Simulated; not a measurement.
# Calculated records

**Nb/2 ML Cr on Nb(001), 3 substrate layers: parallel and opposed starts**

The cell holds 6 atoms: 4 Nb and 2 Cr. Its edges and angles: a = 3.328 Å, b = 3.328 Å, c = 21.068 Å, α = 90.0°, β = 90.0°, γ = 90.0°. Relaxed from a cell built as: pseudomorphic film on a typed substrate lattice, hard-sphere layer spacings, 14 A of vacuum; then relaxed. Vacuum lies along c.

```xyz
6
Lattice="3.3279 0.0000 0.0000 0.0000 3.3279 0.0000 0.0000 0.0000 21.0683" Properties=species:S:1:pos:R:3
Nb    0.0000    0.0000    7.1080
Nb    1.6640    1.6640    8.5120
Nb    0.0000    0.0000   10.1597
Cr    1.6640    1.6640   11.6254
Cr    0.0000    0.0000   12.9537
Nb    1.6640    1.6640   14.0977
```

```
method                    : PBE; plane-wave spin-polarised DFT, collinear, default PAW files, self-consistent single point (and 2 further levels or steps)
program                   : unnamed code
settings of one run       : cutoff 420 eV, 10×10×1 k-mesh, Fermi-Dirac occupations, smearing width 0.1 eV, search for lower states off, start orbitals atoms
cost                      : 4 runs, 3.5 min in all on 4 threads of Arm Neoverse V2, shared host (the runs of this entry)
notes                     : The program’s warnings: seeded moment not kept. Functional: PBE. The program’s own search for lower states was off in the run that this rests on.
lowest state found        : non-magnetic
starts that kept a moment : 0 of 2
```

None of the 2 starts keeps a moment, so these runs find no magnetism at this level; orders in larger cells may still exist. The runs' energies spread over under 0.001 meV an atom.

[Logs and program files are shortened in this print: banners, set-up blocks, solver, clock and traceback lines can be left out without a mark of their own.]

[Logs are printed without paths, hosts, clocks, repeated set-up lines and the standing remarks that a program may print on its own settings, such as how far it seeks lower states.]

[Hosts, paths, dates, database ids (printed as entryN), source tags and the programs' standing remarks are cut or masked in the printed files.]

[Where a cell is said to come from a database of computed structures, the database is the Materials Project.]
